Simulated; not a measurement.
# SiC/AlN/NbN: a contact from a semiconductor to a metal, part 3 of 5

Aim: where the metal's Fermi level sits in the semiconductor's gap in SiC/AlN/NbN, and what the stack passes. The semiconductor is SiC zinc blende(111), undoped, with its far face capped by hydrogen, and the metal is NbN rock salt(111), with AlN wurtzite(0001) between them (whole bilayers). After relaxation the nearest pair at the metal is N–Al at 1.86 Å, along the normal. The common net has a side of 3.097 Å, which strains the semiconductor by +0.0 %, the layer between by -1.1 % and the metal by -0.9 %, against typed lattice constants near PBE's. The first steps treat the bulk crystals alone.

PBE DFT, plane waves, PAW files (the session's first sound run).

So far. Step 4 (Relaxing the interfaces): The largest force component on a free atom ends at 0.0067 eV/Å. The work functions of the outer faces are 1.94 and 5.68 eV.

**5. T(E) from the semiconductor into the metal, atomic planes in the barrier 4, gap between the electrodes 6.89 Å**

This step: PBE DFT, plane waves, PAW files; ballistic transmission by layer matching between semi-infinite leads.

System of this step: SiC/AlN/NbN. The cell holds 33 atoms: 7 C, 7 Si, 9 N, 2 Al, 7 Nb and 1 H. Cell: a = 3.097 Å, b = 3.097 Å, c = 54.413 Å, α = 90.0°, β = 90.0°, γ = 120.0°. Regions: left electrode, 14 atoms (7 C and 7 Si); barrier, 4 atoms (2 N and 2 Al); right electrode, 14 atoms (7 N and 7 Nb). Vacuum lies along c.

The semiconductor is one lead and the metal the other. The lead's open channels mark its band edges against the Fermi level.

Contents of input.yaml:

```yaml
crystal:
  lattice:
    - [3.097, 0.0, 0.0]
    - [-1.5485, 2.6820806755, 0.0]
    - [0.0, 0.0, 54.4134106851]
  atoms:
    - { symbol: C, position: [0.66666667, 0.33333333, 0.1488603618] }
    - { symbol: Si, position: [0.0, 0.0, 0.1604771549] }
    - { symbol: C, position: [0.0, 0.0, 0.1953318547] }
    - { symbol: Si, position: [0.33333333, 0.66666667, 0.2069486478] }
    - { symbol: C, position: [0.33333333, 0.66666667, 0.2418033477] }
    - { symbol: Si, position: [0.66666667, 0.33333333, 0.2534201408] }
    - { symbol: C, position: [0.66666667, 0.33333333, 0.2882748406] }
    - { symbol: Si, position: [0.0, 0.0, 0.2998916337] }
    - { symbol: C, position: [0.0, 0.0, 0.3347463336] }
    - { symbol: Si, position: [0.33333333, 0.66666667, 0.3463631267] }
    - { symbol: C, position: [0.33333333, 0.66666667, 0.3812178265] }
    - { symbol: Si, position: [0.66666667, 0.33333333, 0.3928346196] }
    - { symbol: C, position: [0.66666667, 0.33333333, 0.4280185555] }
    - { symbol: Si, position: [0.0, 0.0, 0.4386737863] }
    - { symbol: "N", position: [0.0, 0.0, 0.4721025859] }
    - { symbol: Al, position: [0.33333333, 0.66666667, 0.4843251027] }
    - { symbol: "N", position: [0.33333333, 0.66666667, 0.5187713365] }
    - { symbol: Al, position: [0.0, 0.0, 0.5309663412] }
    - { symbol: "N", position: [0.0, 0.0, 0.5652192518] }
    - { symbol: Nb, position: [0.33333333, 0.66666667, 0.5865879232] }
    - { symbol: "N", position: [0.66666667, 0.33333333, 0.6105215839] }
    - { symbol: Nb, position: [0.0, 0.0, 0.6342337348] }
    - { symbol: "N", position: [0.33333333, 0.66666667, 0.6579458856] }
    - { symbol: Nb, position: [0.66666667, 0.33333333, 0.6816580364] }
    - { symbol: "N", position: [0.0, 0.0, 0.7053701872] }
    - { symbol: Nb, position: [0.33333333, 0.66666667, 0.729082338] }
    - { symbol: "N", position: [0.66666667, 0.33333333, 0.7527944888] }
    - { symbol: Nb, position: [0.0, 0.0, 0.7765066396] }
    - { symbol: "N", position: [0.33333333, 0.66666667, 0.8002187905] }
    - { symbol: Nb, position: [0.66666667, 0.33333333, 0.8239309413] }
    - { symbol: "N", position: [0.0, 0.0, 0.8476430921] }
    - { symbol: Nb, position: [0.33333333, 0.66666667, 0.8713552429] }
    - { symbol: H, position: [0.66666667, 0.33333333, 0.1286447571] }
kpoints:
  mp_grid: { grid: [12, 12, 1] }
scf:
  occupations: { method: fermi_dirac, width: 0.1 }
  max_iter: 150
hamiltonian:
  xc: pbe
efield:
  axis: 3
  dipole_correction: true
output:
  transmission:
    kmesh: [18, 18]
    e_range: [-2.5, 2.5]
    de: 0.05
    leads: [[5, 7], [25, 27]]
  dos: { projected: true, e_range: [-6, 5], de: 0.05 }
  write_potential: true
  write_density: true
  volumetric_format: npy
  elf: true
```

Run with:

```sh
dft run input.yaml --threads 4 --pin off --max-ram 16384MiB --backend cpu --events-out ev --progress --plain --runs-dir out
```

Numbers of over 12 decimals in the logs are rounded to 6 here.

The log of the run:

```text
[...]
Crystal: 33 atoms, lattice volume = 451.980 Å³
Basis set: ecut = 420 eV, 8809 PW (Γ)
Bands: 133, of which v1, the nominal top of the filled ones, is band 100 counted from 1 (99 counted from 0)
Symmetry: 6 space group operations
[...]
k-points: 19 of 144 (time reversal used)
[...]
SCF iter   1: F=—  HF=-42640.757624 eV  |F-HF|=—  |Δ(HF+E_count)|=         —  Δρ=7.26e-3  dr2=1.40e1  ethr=1.77e-3  p=-0.089 e·Å  D=-3.58e-2 V/Å  ΔV_dip=1.95 eV  dr2_dipole=7.36e0  V_vac-E_F(+/−)=4.98/3.06 eV  ⟨swp⟩=8.1  Hψ=12499  notcnv=0  defer=66
[...]
SCF iter  21: F=-42640.435250 eV  HF=-42640.435251 eV  |F-HF|=1.12e-7  |Δ(HF+E_count)|=   1.17e-9  Δρ=1.59e-6  dr2=8.79e-8  ethr=5.03e-11  p=-0.096 e·Å  D=-3.84e-2 V/Å  ΔV_dip=2.09 eV  dr2_dipole=3.27e-8  V_vac-E_F(+/−)=4.82/2.74 eV  ⟨swp⟩=25.1  Hψ=12962  notcnv=0
WARN: efield: at this solve's end the planar-averaged density reaches 8.19e-4 e/Å³ inside the ramp window [0.9316, 0.0684] (bound 1e-5 e/Å³); the window's nearer edge stands 3.28 Å from this solve's nearest atom along the axis. Its work functions, free energy, forces, stress, dipole, levels and responses can be off, and this figure does not tell by how much. The cell may have no vacuum along `efield.axis`. A short vacuum, a low `basis.ecutwfc` or `basis.ecutrho_ratio` and negative occupations (`scf.occupations.method`) can put density there. See the manual's quickstart, § The vacuum guard
SCF 1 converged in 21 iterations: F = -42640.435250 eV  dr2 = 8.79e-8
[...]
transmission: 183 of 1813 steps passed
transmission: 363 of 1813 steps passed
[...]
transmission: 1813 of 1813 steps passed
WARN: The output density's exchange-correlation potential varies sharply where the density is thin. Do not read a vacuum level from v_tot or v_xc, or from such a field of the output density. On a cell that repeats whose density bears no net charge and no dipole along the vacuum's axis use v_es (v_loc + v_h of the components); under efield.dipole_correction with no amplitude use v_es + v_field, which holds any externa [...]
SCF converged after 21 iterations
Free energy (F): -42640.435250 eV
[...]
Internal energy: -42640.166297 eV  (E = F + TS)
E sigma→0 (E₀):  -42640.300774 eV
Entropy (-TS):   -0.268953 eV (-8.150 meV/atom)
Fermi energy:    10.360594 eV
Dipole field:    D = -0.038286 V/Å  (p = -0.095630 e·Å, saw-weighted, corrected)
Work function:   Φ+ = 4.8122 eV (in doubt: plateau slope 9.0e-2 eV/Å)   Φ− = 2.7422 eV
[...]
Vacuum region:   at the solve's end the planar-averaged density reaches 8.19e-4 e/Å³ inside the ramp window [0.9316, 0.0684] (bound 1e-5 e/Å³)
[...]
--- Band table (eV; the first three rows and the last of 19) ---
  k-point 0: bands = [... 96 lower, 9.0651, 9.0651, 9.4778, 9.6038, 9.6038, 9.6159, 10.0712, 10.2331, ... 29 higher]
  k-point 1: bands = [... 96 lower, 9.1936, 9.2873, 9.4097, 9.6655, 9.8048, 9.8120, 10.1097, 10.2948, ... 29 higher]
  k-point 2: bands = [... 96 lower, 9.3197, 9.5374, 9.6981, 9.7586, 10.0921, 10.2560, 10.3169, 10.6387, ... 29 higher]
  k-point 18: bands = [... 96 lower, 10.0047, 10.1898, 10.3512, 10.6262, 10.9725, 11.0281, 11.0468, 11.4607, ... 29 higher]
--- Transmission ---
  basis      : 73 plane waves across, 49 finite elements along
  points     : 37, standing for a mesh of 18 x 18
  energies   : 101 from -2.500000 to 2.500000 eV about the Fermi level, 0.050000 eV apart; the leads are filled to 0.000000 eV, and channels, transmission and decay are at 0.000000 eV
  crystal 0  : C1Si1, at the sites [5, 7], period 2.5287 Å, over 15.17 Å; its Hamiltonian steps by up to 126.7 meV: too much for a lead, lay more layers or, if its atoms are ordered, name the step of that order
    offset         : up to 0.0000 Å between an atom of the period and one for which it stands
    channels       : 2.777778e-2 a spin
    conductance    : none, the energies end too early or step too widely for 300 K: set another output.transmission.e_range or a lower de, or, where they end at an eighth of basis.ecutwfc, a higher one
    slowest decay  : 0.0661 /Å at (0.4444, 0.0556)
  crystal 1  : Nb1N1, at the sites [25, 27], period 2.5805 Å, over 15.48 Å; its Hamiltonian steps by up to 77.0 meV: too much for a lead, lay more layers or, if its atoms are ordered, name the step of that order
[...]
channels       : 1.691358e0 a spin
[...]
slowest decay  : 0.0096 /Å at (0.2778, 0.1667)
  junction   : crystal 0 to crystal 1, 16.95 to 39.54 Å
    transmission   : 1.636807e-4 a spin
[...]
```

Elapsed: 4.5 min, on 4 threads of Arm Neoverse V1, shared host; peak memory 2.3 GiB; 17 min of CPU time.

The column dr2 measures how far the density is from self-consistency, as an energy; F and HF (Harris–Foulkes) agree once it is small.

This run has no spin polarisation although its electron count is odd.

This step gave:

```yaml
free_energy: -42640.4353 eV
fermi_energy: 10.36 eV
level_to_which_the_leads_are_filled: 0 eV from the Fermi level
transmission_at_the_fermi_level_a_spin_zone_mean: 1.64e-4
channels_of_the_lower_lead: 0.02778
channels_of_the_upper_lead: 1.691
potential_step_in_the_lower_lead: 126.7 meV
potential_step_in_the_upper_lead: 77 meV
```

One spin. Table of transmission, zone mean by energy, zero at the Fermi level:

| energy (eV) | transmission, zone mean |
| --- | --- |
| -2.400 | 5.0e-4 |
| -2.200 | 2.8e-4 |
| -2.000 | 2.1e-4 |
| -1.800 | 1.9e-4 |
| -1.600 | 6.6e-5 |
| -1.400 | 0 |
| -1.200 | 0 |
| -1.000 | 0 |
| -0.800 | 0 |
| -0.600 | 0 |
| -0.400 | 0 |
| -0.200 | 0 |
| 0.000 | 1.6e-4 |
| 0.200 | 5.0e-4 |
| 0.400 | 8.9e-4 |
| 0.600 | 0.00125 |
| 0.800 | 0.00123 |
| 1.000 | 0.00237 |
| 1.200 | 0.00463 |
| 1.400 | 0.00723 |
| 1.600 | 0.0154 |
| 1.800 | 0.0260 |
| 2.000 | 0.0402 |
| 2.200 | 0.0547 |
| 2.400 | 0.139 |

One spin. Table of open channels, zone mean by energy, zero at the Fermi level:

| energy (eV) | lower lead | upper lead |
| --- | --- | --- |
| -2.400 | 0.769 | 0.75 |
| -2.200 | 0.620 | 0.824 |
| -2.000 | 0.435 | 0.975 |
| -1.800 | 0.287 | 1.07 |
| -1.600 | 0.0648 | 1.11 |
| -1.400 | 0 | 1.20 |
| -1.200 | 0 | 1.31 |
| -1.000 | 0 | 1.46 |
| -0.800 | 0 | 1.5 |
| -0.600 | 0 | 1.57 |
| -0.400 | 0 | 1.74 |
| -0.200 | 0 | 1.78 |
| 0.000 | 0.0278 | 1.69 |
| 0.200 | 0.0648 | 1.80 |
| 0.400 | 0.120 | 1.93 |
| 0.600 | 0.176 | 2.04 |
| 0.800 | 0.213 | 2.21 |
| 1.000 | 0.306 | 2.30 |
| 1.200 | 0.343 | 2.45 |
| 1.400 | 0.361 | 2.51 |
| 1.600 | 0.472 | 2.19 |
| 1.800 | 0.565 | 2.25 |
| 2.000 | 0.602 | 2.12 |
| 2.200 | 0.639 | 1.74 |
| 2.400 | 0.843 | 1.53 |

Transmission over k1 and k2. At 0.0000 eV from the Fermi level.

Ten even steps from '_' (0.00 × 1e-3) to '@' (7.53 × 1e-3):
```
__**______________**________________
____________________________________
____________________________________
____________________________________
____________________________________
____________________________________
____________________________________
____________________________________
@@**______________________________**
____________________________________
____________________________________
____________________________________
____________________________________
____________________________________
____________________________________
____________________________________
__________________**______________**
@@________________@@________________
```
Columns: k1 (b1) from -0.5 to 0.444; rows upwards: k2 (b2) from -0.5 to 0.444.

Projected DOS an atom over height of the atomic layer and energy from the Fermi level. Layers: H C Si C Si C Si C Si C Si C Si C Si N Al N Al N Nb N Nb N Nb N Nb N Nb N Nb N Nb; projections on atoms miss part of the total, and the computed bands can run out at the top of the range; a column is the mean of 3 neighbouring layers, the last of those left over.

Values in states/eV, 22 rows by 11 columns, each cell a mean:
```
0.11 0.08 0.07 0.04 0.06 0.05 0.14 0.18 0.25 0.20 0.23
0.23 0.23 0.30 0.27 0.30 0.20 0.38 0.54 0.62 0.51 0.69
0.27 0.30 0.32 0.26 0.34 0.21 0.31 0.45 0.50 0.44 0.65
0.22 0.28 0.41 0.30 0.32 0.28 0.36 0.32 0.45 0.36 0.55
0.17 0.13 0.15 0.20 0.32 0.38 0.64 0.57 0.88 0.51 0.59
0.13 0.16 0.18 0.17 0.27 0.27 0.71 0.73 1.23 0.76 1.24
0.04 0.10 0.11 0.13 0.17 0.11 0.55 0.84 1.35 0.88 1.48
0.02 0.07 0.08 0.09 0.13 0.07 0.51 0.72 1.13 0.67 1.32
0.01 0.05 0.06 0.06 0.11 0.05 0.43 0.47 0.76 0.48 0.87
0.00 0.01 0.02 0.03 0.07 0.03 0.36 0.40 0.58 0.39 0.76
0.00 0.00 0.00 0.01 0.03 0.01 0.30 0.31 0.57 0.35 0.86
0.00 0.00 0.00 0.00 0.00 0.00 0.20 0.29 0.42 0.30 0.77
0.02 0.01 0.00 0.00 0.00 0.00 0.18 0.29 0.42 0.29 0.59
0.12 0.13 0.07 0.05 0.00 0.00 0.08 0.19 0.27 0.19 0.40
0.22 0.40 0.27 0.28 0.04 0.01 0.08 0.18 0.27 0.19 0.37
0.31 0.60 0.41 0.49 0.11 0.03 0.10 0.13 0.17 0.14 0.21
0.35 0.64 0.42 0.65 0.29 0.27 1.00 0.26 0.12 0.11 0.12
0.32 0.63 0.46 0.64 0.44 0.50 0.32 0.14 0.08 0.08 0.06
0.32 0.62 0.49 0.58 0.43 0.86 0.64 0.18 0.16 0.20 0.08
0.32 0.59 0.48 0.59 0.51 0.81 0.50 0.32 0.31 0.41 0.30
0.32 0.43 0.33 0.49 0.42 0.75 0.53 0.60 0.55 0.65 0.60
0.35 0.34 0.33 0.41 0.41 0.75 0.60 1.36 1.28 1.33 1.11
```
Columns: height of the atomic layer (Å) from 7.94 to 46.1 (not evenly spaced); rows upwards: energy from the Fermi level (eV) from -6 to 5.

Electrostatic potential energy in the ca plane at fractional y = 1.000, with atoms of Si and C and N and Al and Nb within 0.2 Å of it. With pseudopotentials it is smooth inside the atoms' cores, unlike the true potential.

Values in eV, 5 rows by 16 columns, each cell a mean:
```
 14  14  14  14  14  14  14  10 -23 -13 -17   0  13  11  11   0
 14  14  14  14  14  14  14  12   5   7   9   5  11   6   8   9
 14  14  14  14  14  14  14  12   9  11   9   1   9   3   5  10
 14  14  14  14  14  14  14  12  -3   2   5   6  11   8   9   8
 14  14  14  14  14  14  14  10 -28 -18 -25  -4  13  12  11  -3
```
Columns run along c (16.0 Å, from fractional 0.00 to 0.29 of the cell; values clipped at the 3rd and 97th percentile), rows up along a (3.1 Å). Atoms in or near the plane, at fractional coordinates: Si at (0.16, 0.00), C at (0.20, 0.00).

Valence density in the ca plane at fractional y = 1.000, with atoms of Si and C and N and Al and Nb within 0.2 Å of it. It is the smooth field of the valence electrons, not physical close to the nuclei.

Ten even steps from '0' (0.1 e/Å³) to '9' (5.0 e/Å³), each cell a mean:
```
00001365200000000013652000001599710000013652
00000122100000000001221000000245200000001221
00000000000000000000000000000000000000100000
00000000000000000000000111010000001101110000
00000000000000000000000110000000000001100000
00000011000000000000110000000112100000000110
00001244100000000012431000000378510000002431
00002476300000000014762000001699820000014763
```
Columns run along c (16.0 Å, from fractional 0.43 to 0.72 of the cell), rows up along a (3.1 Å). Atoms in or near the plane, at fractional coordinates: Si at (0.44, 0.00), N at (0.47, 0.00), Al at (0.53, 0.00), N at (0.57, 0.00), Nb at (0.63, 0.00), N at (0.71, 0.00).

ELF in the ca plane at fractional y = 1.000, with atoms of Si and C and N and Al and Nb within 0.2 Å of it. It is the smooth field of the valence electrons, not physical close to the nuclei.

Values, 5 rows by 16 columns, each cell a mean:
```
0.00 0.00 0.00 0.00 0.00 0.00 0.04 0.36 0.33 0.77 0.59 0.38 0.10 0.17 0.13 0.41
0.00 0.00 0.00 0.00 0.00 0.06 0.26 0.57 0.63 0.35 0.70 0.38 0.51 0.65 0.30 0.71
0.00 0.00 0.00 0.00 0.00 0.13 0.47 0.56 0.58 0.13 0.44 0.35 0.70 0.80 0.38 0.67
0.00 0.00 0.00 0.00 0.00 0.03 0.15 0.54 0.58 0.51 0.78 0.39 0.36 0.50 0.25 0.69
0.00 0.00 0.00 0.00 0.00 0.00 0.03 0.27 0.28 0.82 0.42 0.37 0.05 0.09 0.11 0.29
```
Columns run along c (16.0 Å, from fractional 0.01 to 0.30 of the cell), rows up along a (3.1 Å). Atoms in or near the plane, at fractional coordinates: Si at (0.16, 0.00), C at (0.20, 0.00), Si at (0.30, 0.00).

The semiconductor's channels close between -1.55 and -0.15 eV. In the worse lead the potential repeats within 127 meV, which the program flags as too much for a lead, so a field runs through the lead, as a polar stacking gives, or the lead is short. At one or more of this run's solves the program warned of density in the dipole ramp over its bound, where dipole, forces and levels can be off.

(Part 3 of 5 ends here.)

[Logs are printed without paths, hosts, clocks, repeated set-up lines and the standing remarks that a program may print on its own settings, such as how far it seeks lower states.]

[Hosts, paths, dates, database ids (printed as entryN), source tags and the programs' standing remarks are cut or masked in the printed files.]
